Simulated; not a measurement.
# Si on Nb(110): change of the work function, part 3 of 5

Aim: the work function of Nb(110) at several coverages of Si (hollow site), and the dipole that each adsorbate carries.

Plane-wave DFT, PBE, built-in PAW.

So far, work function, upper face (eV): step 2 (the clean slab) 4.49; step 3 (37 atoms, coverage 0.111 ML, cell 3x3) 4.63.

### Step 4. Adsorbate added, k-mesh 6×6×1, coverage 0.25 ML

System of this step: Si/Nb(110). The cell holds 17 atoms: 16 Nb and 1 Si. Its edges and angles: a = 5.716 Å, b = 5.716 Å, c = 27.345 Å, α = 90.0°, β = 90.0°, γ = 70.5°. Vacuum lies along c.

Another coverage, to see how the dipoles act on each other as their distance changes.

input.yaml reads:

```yaml
crystal:
  lattice:
    - [4.6669047558, -3.3, 0.0]
    - [4.6669047558, 3.3, 0.0]
    - [0.0, 0.0, 27.3454625067]
  atoms:
    - { symbol: Nb, position: [0.0, 0.0, 0.3291222446] }
    - { symbol: Nb, position: [0.25, 0.25, 0.4144545873] }
    - { symbol: Nb, position: [0.0, 0.0, 0.5008606296] }
    - { symbol: Nb, position: [0.25, 0.25, 0.5826567405] }
    - { symbol: Nb, position: [0.0, 0.5, 0.3291222446] }
    - { symbol: Nb, position: [0.25, 0.75, 0.4144545873] }
    - { symbol: Nb, position: [0.0, 0.5, 0.5008606296] }
    - { symbol: Nb, position: [0.25, 0.75, 0.5826567405] }
    - { symbol: Nb, position: [0.5, 0.0, 0.3291222446] }
    - { symbol: Nb, position: [0.75, 0.25, 0.4144545873] }
    - { symbol: Nb, position: [0.5, 0.0, 0.5008606296] }
    - { symbol: Nb, position: [0.75, 0.25, 0.5826567405] }
    - { symbol: Nb, position: [0.5, 0.5, 0.3291222446] }
    - { symbol: Nb, position: [0.75, 0.75, 0.4144545873] }
    - { symbol: Nb, position: [0.5, 0.5, 0.5008606296] }
    - { symbol: Nb, position: [0.75, 0.75, 0.5826567405] }
    - { symbol: Si, position: [0.42, 0.42, 0.6708777554] }
kpoints:
  mp_grid: { grid: [6, 6, 1] }
hamiltonian:
  xc: pbe
scf:
  occupations: { method: fermi_dirac, width: 0.1 }
  convergence: { dr2_threshold: 1.0e-08 }
efield:
  axis: 3
  dipole_correction: true
  ramp_position: 0.97
  ramp_width: 0.06
relax:
  f_tol: 0.02
  max_steps: 60
  constraints: [{ sites: [0, 1, 4, 5, 8, 9, 12, 13] }]
output:
  bader: true
  dos: { projected: true, e_range: [-8, 4] }
  write_potential: true
  write_density: true
  volumetric_format: npy
  elf: true
```

Run with:

```
$ dft run input.yaml --threads 4 --pin off --max-ram 12288MiB --backend cpu --events-out ev --progress --plain --runs-dir out
```

Numbers of over 12 decimals in the logs are rounded to 6 here.

What it wrote:

```text
[...]
Crystal: 17 atoms, lattice volume = 842.283 Å³
Basis set: ecut = 420 eV, 16479 PW (Γ), exchange–correlation on 80×80×384 points (8 copies of the dense FFT grid, shifted against one another)
Bands: 128, of which v1, the nominal top of the filled ones, is band 106 counted from 1 (105 counted from 0)
Symmetry: 2 space group operations
[...]
k-points: 13 of 36 (time reversal used)
[...]
SCF iter   1: F=—  HF=-73464.369959 eV  |F-HF|=—  |Δ(HF+E_count)|=         —  Δρ=8.72e-3  dr2=1.48e1  ethr=1.77e-3  p=-0.027 e·Å  D=-5.73e-3 V/Å  ΔV_dip=0.16 eV  dr2_dipole=1.99e0  V_vac-E_F(+/−)=5.11/4.95 eV  ⟨swp⟩=8.8  Hψ=7912  notcnv=0
[...]
SCF iter   9: F=-73464.012597 eV  HF=-73464.012596 eV  |F-HF|=2.23e-8  |Δ(HF+E_count)|=   7.24e-8  Δρ=6.93e-7  dr2=5.77e-9  ethr=4.72e-12  p=-0.072 e·Å  D=-1.54e-2 V/Å  ΔV_dip=0.42 eV  dr2_dipole=3.64e-10  V_vac-E_F(+/−)=4.94/4.52 eV  ⟨swp⟩=12.2  Hψ=12281  notcnv=0
SCF 1 converged in 9 iterations: F = -73464.012597 eV  dr2 = 5.77e-9
[...]
relax step   1: F+E_penalty+E_count = -73464.01259652 eV  Δ(F+E_penalty+E_count) = +0.000e0 eV  max|allowed force component| = 2.137e0 eV/Å  Δτ_max = 0.0000 Å  (9 SCF iters, accepted)
[...]
SCF iter   1: F=—  HF=-73464.668061 eV  |F-HF|=—  |Δ(HF+E_count)|=         —  Δρ=5.15e-3  dr2=2.08e0  ethr=8.86e-4  p=-0.072 e·Å  D=-1.54e-2 V/Å  ΔV_dip=0.42 eV  dr2_dipole=5.10e-1  V_vac-E_F(+/−)=4.95/4.53 eV  ⟨swp⟩=1.2  Hψ=5169  notcnv=0
[...]
eigensolver tolerance schedule calibrated: the retry pair's looser diagonalisation under-reported the residual by θ = 0.10 (0.18/decade); ethr = c·dr2/N_el runs at the constant in force after the calibration composes with the one it found (an armed cap, an earlier calibration), c = 3.0e-2
[...]
SCF iter   2: F=—  HF=-73464.565497 eV  |F-HF|=—  |Δ(HF+E_count)|=   1.03e-1  Δρ=2.27e-3  dr2=9.75e-2  ethr=2.98e-4  p=-0.083 e·Å  D=-1.77e-2 V/Å  ΔV_dip=0.49 eV  dr2_dipole=4.06e-3  V_vac-E_F(+/−)=5.01/4.52 eV  ⟨swp⟩=3.0  Hψ=2813  notcnv=0
[...]
SCF iter  10: F=-73464.553178 eV  HF=-73464.553178 eV  |F-HF|=6.59e-9  |Δ(HF+E_count)|=   1.96e-8  Δρ=3.75e-7  dr2=2.67e-9  ethr=1.43e-12  p=-0.078 e·Å  D=-1.67e-2 V/Å  ΔV_dip=0.46 eV  dr2_dipole=1.41e-12  V_vac-E_F(+/−)=4.98/4.53 eV  ⟨swp⟩=10.8  Hψ=11482  notcnv=0
SCF 2 converged in 10 iterations: F = -73464.553178 eV  dr2 = 2.67e-9
[...]
relax step   2: F+E_penalty+E_count = -73464.55317812 eV  Δ(F+E_penalty+E_count) = -5.406e-1 eV  max|allowed force component| = 1.503e0 eV/Å  Δτ_max = 0.1998 Å  (10 SCF iters, accepted)
[...]
SCF iter  10: F=-73464.792696 eV  HF=-73464.792696 eV  |F-HF|=2.75e-9  |Δ(HF+E_count)|=   2.55e-8  Δρ=2.45e-7  dr2=1.46e-9  ethr=1.59e-12  p=-0.068 e·Å  D=-1.46e-2 V/Å  ΔV_dip=0.40 eV  dr2_dipole=2.39e-10  V_vac-E_F(+/−)=4.93/4.53 eV  ⟨swp⟩=9.0  Hψ=10150  notcnv=0
SCF 3 converged in 10 iterations: F = -73464.792696 eV  dr2 = 1.46e-9
relax step   3: F+E_penalty+E_count = -73464.79269636 eV  Δ(F+E_penalty+E_count) = -2.395e-1 eV  max|allowed force component| = 5.374e-1 eV/Å  Δτ_max = 0.1913 Å  (10 SCF iters, accepted)
[...]
relax step   4: F+E_penalty+E_count = -73464.93512228 eV  Δ(F+E_penalty+E_count) = -1.424e-1 eV  max|allowed force component| = 4.930e-1 eV/Å  Δτ_max = 0.1950 Å  (9 SCF iters, accepted)
[...]
relax step   5: F+E_penalty+E_count = -73465.02806589 eV  Δ(F+E_penalty+E_count) = -9.294e-2 eV  max|allowed force component| = 2.332e-1 eV/Å  Δτ_max = 0.1973 Å  (9 SCF iters, accepted)
[...]
relax step   6: F+E_penalty+E_count = -73465.06274748 eV  Δ(F+E_penalty+E_count) = -3.468e-2 eV  max|allowed force component| = 8.994e-2 eV/Å  Δτ_max = 0.2000 Å  (10 SCF iters, accepted)
[...]
relax step   7: F+E_penalty+E_count = -73465.06832946 eV  Δ(F+E_penalty+E_count) = -5.582e-3 eV  max|allowed force component| = 2.764e-2 eV/Å  Δτ_max = 0.0678 Å  (8 SCF iters, accepted)
SCF iter   1: F=—  HF=-73465.068788 eV  |F-HF|=—  |Δ(HF+E_count)|=         —  Δρ=3.73e-4  dr2=1.47e-3  ethr=7.26e-6  p=-0.060 e·Å  D=-1.29e-2 V/Å  ΔV_dip=0.35 eV  dr2_dipole=2.58e-6  V_vac-E_F(+/−)=4.89/4.54 eV  ⟨swp⟩=2.1  Hψ=2728  notcnv=0
[...]
SCF iter   7: F=-73465.068543 eV  HF=-73465.068543 eV  |F-HF|=7.06e-9  |Δ(HF+E_count)|=   2.88e-8  Δρ=4.00e-7  dr2=2.20e-9  ethr=4.72e-12  p=-0.060 e·Å  D=-1.29e-2 V/Å  ΔV_dip=0.35 eV  dr2_dipole=8.98e-12  V_vac-E_F(+/−)=4.89/4.54 eV  ⟨swp⟩=10.8  Hψ=12134  notcnv=0
SCF 8 converged in 7 iterations: F = -73465.068543 eV  dr2 = 2.20e-9
[...]
relax step   8: F+E_penalty+E_count = -73465.06854252 eV  Δ(F+E_penalty+E_count) = -2.131e-4 eV  max|allowed force component| = 6.019e-3 eV/Å  Δτ_max = 0.0110 Å  (7 SCF iters, accepted)
[...]
SCF converged after 7 iterations
Free energy (F): -73465.068543 eV
[...]
Internal energy: -73464.332917 eV  (E = F + TS)
E sigma→0 (E₀):  -73464.700730 eV
Entropy (-TS):   -0.735625 eV (-43.272 meV/atom)
Fermi energy:    3.365270 eV
Dipole field:    D = -0.012941 V/Å  (p = -0.060238 e·Å, saw-weighted, corrected)
Work function:   Φ+ = 4.8905 eV   Φ− = 4.5366 eV
[...]
--- Forces (eV/Å), atoms counted from 1 ---
  atom   1  Nb     0.00002999     0.00000000     0.28449404
  atom   2  Nb     0.00514611     0.00000000    -0.32562606
  atom   3  Nb     0.00301444     0.00000000     0.00475824
  atom   4  Nb     0.00242513     0.00000000     0.00067967
  atom   5  Nb     0.00012133    -0.00005757     0.34297569
  atom   6  Nb    -0.00093361    -0.04255512    -0.30818572
  atom   7  Nb     0.00065319     0.00018198    -0.00138437
  atom   8  Nb    -0.00260033     0.00021314    -0.00473456
  atom   9  Nb     0.00012133     0.00005757     0.34297569
  atom  10  Nb    -0.00093361     0.04255512    -0.30818572
  atom  11  Nb     0.00065319    -0.00018198    -0.00138437
  atom  12  Nb    -0.00260033    -0.00021314    -0.00473456
  atom  13  Nb    -0.00001692     0.00000000     0.29370054
  atom  14  Nb    -0.00748487     0.00000000    -0.32481898
  atom  15  Nb    -0.00055308     0.00000000     0.00321370
  atom  16  Nb     0.00166257     0.00000000     0.00023639
  atom  17  Si     0.00132047     0.00000000     0.00601904
  max |Σ_I F_I| component: 2.50e-5 eV/Å
--- Band table (eV; the first three rows and the last of 13) ---
  k-point 0: bands = [... 102 lower, 3.5042, 3.5127, 3.6120, 3.8986, 4.0579, 4.1872, 4.3475, 4.4143, ... 18 higher]
  k-point 1: bands = [... 102 lower, 3.3670, 3.3916, 3.5870, 3.6711, 3.7827, 3.9696, 4.0373, 4.2895, ... 18 higher]
  k-point 2: bands = [... 102 lower, 3.0638, 3.1136, 3.1665, 3.2830, 3.3704, 3.4511, 3.6004, 3.7099, ... 18 higher]
  k-point 12: bands = [... 102 lower, 3.0389, 3.2421, 3.4665, 3.5021, 3.5161, 3.5286, 3.5325, 3.6099, ... 18 higher]
--- Relaxed structure (8 steps of the walk, 8 accepted, 0 SCFs on fresh bases) ---
  F+E_penalty+E_count = -73465.06854252 eV   max|allowed force component| = 6.019e-3 eV/Å
  atoms:
    - { symbol: Nb, position: [0.0, 0.0, 0.3291222446] }
    - { symbol: Nb, position: [0.25, 0.25, 0.4144545873] }
    - { symbol: Nb, position: [-7.530977173016101e-5, -7.530977173016101e-5, 0.499800] }
    - { symbol: Nb, position: [0.262684, 0.262684, 0.587785] }
    - { symbol: Nb, position: [0.0, 0.5, 0.3291222446] }
    - { symbol: Nb, position: [0.25, 0.75, 0.4144545873] }
    - { symbol: Nb, position: [-7.574283945269156e-5, 0.499929, 0.500688] }
    - { symbol: Nb, position: [0.238694, 0.761194, 0.583270] }
    - { symbol: Nb, position: [0.5, 0.0, 0.3291222446] }
    - { symbol: Nb, position: [0.75, 0.25, 0.4144545873] }
    - { symbol: Nb, position: [0.499929, -7.574283945269156e-5, 0.500688] }
    - { symbol: Nb, position: [0.761194, 0.238694, 0.583270] }
    - { symbol: Nb, position: [0.5, 0.5, 0.3291222446] }
    - { symbol: Nb, position: [0.75, 0.75, 0.4144545873] }
    - { symbol: Nb, position: [0.499949, 0.499949, 0.500423] }
    - { symbol: Nb, position: [0.736997, 0.736997, 0.587794] }
    - { symbol: Si, position: [0.499720, 0.499720, 0.650407] }
--- Bader charges: 17 sites ---
  site symbol  charge [e]  shift [e]
     0     Nb     -0.0865     0.0000
     1     Nb      0.0821     0.0000
     2     Nb     -0.0068     0.0000
     3     Nb      0.1416     0.0000
     4     Nb     -0.0852     0.0000
     5     Nb      0.0880     0.0000
     6     Nb      0.0790     0.0000
     7     Nb      0.0456     0.0004
     8     Nb     -0.0852     0.0000
     9     Nb      0.0880     0.0000
    10     Nb      0.0790     0.0000
    11     Nb      0.0456     0.0004
    12     Nb     -0.0879     0.0000
    13     Nb      0.0822     0.0000
    14     Nb      0.0866     0.0000
    15     Nb      0.1415     0.0000
    16     Si     -0.6074     0.0009
  estimated error of the sums over rays = 7.8e-4 e
```

Wall time 5.8 min (4 threads of Arm Neoverse V2, shared host); peak memory 3 GiB.

Step by step:

```tsv
step	energy less that of the first step (eV)	largest force component (eV/Å)
1	0.0000	2.1373
2	-0.5406	1.5031
3	-0.7801	0.5374
4	-0.9225	0.4930
5	-1.0155	0.2332
6	-1.0502	0.0899
7	-1.0557	0.0276
8	-1.0559	0.0060
```

Forces are held to the 2 operations that the run works with; a distortion that breaks them can't arise in this run.

The atoms that moved most (Å):

```tsv
atom	dx	dy	dz	length
Si17	0.744	0.000	-0.560	0.931
Nb16	-0.121	0.000	0.140	0.186
Nb4	0.118	0.000	0.140	0.184
Nb12	-0.001	-0.074	0.017	0.076
Nb8	-0.001	0.074	0.017	0.076
Nb3	-0.001	0.000	-0.029	0.029
Nb15	0.000	0.000	-0.012	0.012
```

Final coordinates:

```cif
data_structure
_symmetry_space_group_name_H-M 'P 1'
_symmetry_Int_Tables_number 1
_cell_length_a 5.7158
_cell_length_b 5.7158
_cell_length_c 27.3455
_cell_angle_alpha 90.000
_cell_angle_beta 90.000
_cell_angle_gamma 70.529
_cell_volume 842.28
loop_
_atom_site_label
_atom_site_type_symbol
_atom_site_fract_x
_atom_site_fract_y
_atom_site_fract_z
_atom_site_occupancy
Nb1 Nb 0.00000 0.00000 0.32912 1
Nb2 Nb 0.25000 0.25000 0.41445 1
Nb3 Nb 0.99992 0.99992 0.49980 1
Nb4 Nb 0.26268 0.26268 0.58779 1
Nb5 Nb 0.00000 0.50000 0.32912 1
Nb6 Nb 0.25000 0.75000 0.41445 1
Nb7 Nb 0.99992 0.49993 0.50069 1
Nb8 Nb 0.23869 0.76119 0.58327 1
Nb9 Nb 0.50000 0.00000 0.32912 1
Nb10 Nb 0.75000 0.25000 0.41445 1
Nb11 Nb 0.49993 0.99992 0.50069 1
Nb12 Nb 0.76119 0.23869 0.58327 1
Nb13 Nb 0.50000 0.50000 0.32912 1
Nb14 Nb 0.75000 0.75000 0.41445 1
Nb15 Nb 0.49995 0.49995 0.50042 1
Nb16 Nb 0.73700 0.73700 0.58779 1
Si17 Si 0.49972 0.49972 0.65041 1
```

Numbers from this step:

```
energy at zero smearing        : -73464.7007 eV
work function, upper face      : 4.891 eV
work function, lower face      : 4.537 eV
dipole along the normal        : -0.06024 e·Å
step between the vacuum levels : 0.3539 eV
```

The density of states has structure finer than the step of the table below, so its rows give means over 0.2 eV, whole bins alone (the curve runs from -8 to 1.47 eV). Peaks (eV: height): -2.83: 26.3, -1.65: 38.8, -1.41: 39.3, -1.20: 38.9, -0.93: 29.1, -0.54: 32.1, -0.27: 33.1.

Table of density of states by energy, zero at the Fermi level; means over each step:

```tsv
energy (eV)	density of states (states/eV a cell)
-7.4	0
-7.2	1.95
-7.0	9.86
-6.8	0
-6.6	0
-6.4	0
-6.2	0
-6.0	0
-5.8	0
-5.6	0
-5.4	0.332
-5.2	1.05
-5.0	1.03
-4.8	1.14
-4.6	1.18
-4.4	1.42
-4.2	3.02
-4.0	2.77
-3.8	3.70
-3.6	4.05
-3.4	16.1
-3.2	17.2
-3.0	16.1
-2.8	23.3
-2.6	23.6
-2.4	24.0
-2.2	16.5
-2.0	13.8
-1.8	9.63
-1.6	28.8
-1.4	35.6
-1.2	27.4
-1.0	23.8
-0.8	20.6
-0.6	25.6
-0.4	27.8
-0.2	27.6
0.0	22.4
0.2	19.5
0.4	15.5
0.6	12.0
0.8	13.3
1.0	12.8
1.2	11.4
```

Projected DOS per atom over height of the atomic layer and energy from the Fermi level. Layers: Nb4 Nb4 Nb4 Nb4 Si from below.

Values in states/eV, 22 rows by 5 columns, each cell a mean:
```
1.06 0.51 0.45 0.74 0.40
0.92 0.58 0.50 0.85 0.62
1.23 0.57 0.63 1.00 0.92
1.47 1.18 1.21 1.51 0.91
2.24 1.37 1.57 1.58 0.88
1.54 1.14 1.17 1.43 0.98
2.02 1.98 1.78 1.69 1.03
0.82 1.02 1.14 1.12 0.83
1.07 1.00 0.96 1.15 0.71
1.41 1.58 1.46 1.36 0.66
0.80 1.29 1.27 0.95 0.42
0.47 0.80 0.85 0.62 0.24
0.20 0.18 0.23 0.16 0.09
0.11 0.15 0.17 0.07 0.05
0.05 0.11 0.09 0.02 0.02
0.04 0.09 0.07 0.01 0.02
0.00 0.00 0.00 0.00 0.00
0.00 0.00 0.00 0.00 0.00
0.00 0.00 0.00 0.00 0.00
0.00 0.00 0.01 0.39 2.50
0.00 0.00 0.00 0.05 0.30
0.00 0.00 0.00 0.00 0.00
```
Columns: height of the atomic layer (Å) from 9 to 17.8 (not evenly spaced); rows upwards: energy from the Fermi level (eV) from -7.96 to 1.45.

Valence density in the ca plane at fractional y = 0.500, with atoms of Nb and Si within 0.2 Å of it. It is the smooth field of the valence electrons, not physical close to the nuclei.

Ten steps, logarithmic in the rise over the least value, from '0' (0.0 e/Å³) to '9' (5.0 e/Å³), each cell a mean:
```
99854333334699985333332110000000000000000000
88643333333578864333332211000000000000000000
55433344333345543334443221100000000000000000
44333344433334433344443332210000000000000000
55433344333445543334444444321000000000000000
88643333333578864333344444432100000000000000
99854333334699985333344433442100000000000000
99964333334799985333344422443100000000000000
99754333334689975333344444432100000000000000
76543333333467654333444444331100000000000000
44433344333344443334444333221000000000000000
44433344333344443344443322110000000000000000
76543333333467654334433211000000000000000000
99754333334689975333332210000000000000000000
99964333334799995333332110000000000000000000
```
Columns run along c (16.0 Å, from fractional 0.33 to 0.91 of the cell), rows up along a (5.7 Å). Atoms in or near the plane, at fractional coordinates: Nb at (0.33, 0.00), Nb at (0.50, 0.00), Nb at (0.33, 0.50), Nb at (0.50, 0.50), Si at (0.65, 0.50).

ELF in the ca plane at fractional y = 0.500, with atoms of Nb and Si within 0.2 Å of it. It is the smooth field of the valence electrons, not physical close to the nuclei.

Values, 8 rows by 16 columns, each cell a mean:
```
0.64 0.36 0.34 0.34 0.54 0.55 0.34 0.30 0.31 0.16 0.03 0.00 0.00 0.00 0.00 0.00
0.31 0.39 0.27 0.40 0.30 0.29 0.40 0.28 0.46 0.53 0.31 0.07 0.01 0.00 0.00 0.00
0.40 0.36 0.28 0.38 0.33 0.33 0.37 0.32 0.68 0.81 0.72 0.26 0.03 0.00 0.00 0.00
0.60 0.38 0.37 0.34 0.57 0.58 0.31 0.42 0.50 0.68 0.87 0.42 0.05 0.00 0.00 0.00
0.64 0.36 0.34 0.34 0.54 0.55 0.31 0.39 0.57 0.71 0.85 0.39 0.04 0.00 0.00 0.00
0.31 0.39 0.27 0.40 0.30 0.29 0.40 0.30 0.64 0.78 0.63 0.21 0.02 0.00 0.00 0.00
0.40 0.36 0.28 0.38 0.33 0.33 0.38 0.27 0.40 0.41 0.19 0.04 0.00 0.00 0.00 0.00
0.60 0.38 0.37 0.34 0.57 0.57 0.35 0.33 0.30 0.12 0.02 0.00 0.00 0.00 0.00 0.00
```
Columns run along c (16.0 Å, from fractional 0.33 to 0.91 of the cell), rows up along a (5.7 Å). Atoms in or near the plane, at fractional coordinates: Nb at (0.33, 0.00), Nb at (0.50, 0.00), Nb at (0.33, 0.50), Nb at (0.50, 0.50), Si at (0.65, 0.50).

Electrostatic potential energy in the ca plane at fractional y = 0.500, with atoms of Nb and Si within 0.2 Å of it. With pseudopotentials it is smooth inside the atoms' cores, unlike the true potential.

Ten even steps from '0' (-65 eV) to '9' (8 eV), each cell a mean:
```
00279999998510037999999999999999999999999999
33689999999753368999999999999999999999999999
77899999999987789998899999999999999999999999
88999998999998899998899999999999999999999999
77899999999987789999999988999999999999999999
33689999999753368999998755789999999999999999
00279999998510037999998411379999999999999999
00269999998500027999998400379999999999999999
01479999998630148999998633589999999999999999
56789999999875679999999877899999999999999999
88999998999988899998899999999999999999999999
88999998999988899998899999999999999999999999
56789999999875679999899999999999999999999999
01479999999620148999999999999999999999999999
00269999998500027999999999999999999999999999
```
Columns run along c (16.0 Å, from fractional 0.33 to 0.91 of the cell; values clipped at the 3rd and 97th percentile), rows up along a (5.7 Å). Atoms in or near the plane, at fractional coordinates: Nb at (0.33, 0.00), Nb at (0.50, 0.00), Nb at (0.33, 0.50), Nb at (0.50, 0.50), Si at (0.65, 0.50).

The relaxation took 8 steps and lowered the energy by 1.1 eV; the largest force on the free atoms ends at 0.0060 eV/Å.

By hand: a sheet of dipoles makes a step −p/(ε₀A) in the electron's potential. With e/ε₀ = 180.95 V·Å, p = -0.06024 e·Å and A = 30.80 Å², that is −180.95 × (-0.06024) / 30.80 = +0.354 eV, and the two vacuum levels of the run differ by +0.354 eV.

The covered face has 4.89 eV, +0.41 eV against the clean one; the bare back face has moved by +0.00 eV, a measure of how thin the slab is.

[end of part 3 of 5]

[Logs are printed without paths, hosts, clocks, repeated set-up lines and the standing remarks that a program may print on its own settings, such as how far it seeks lower states.]

[Hosts, paths, dates, database ids (printed as entryN), source tags and the programs' standing remarks are cut or masked in the printed files.]

[Maps of the electrostatic potential energy from the program leave out the sawtooth potential of an applied field or a dipole correction, so their vacuum need not be flat; planar profiles and work functions include it.]
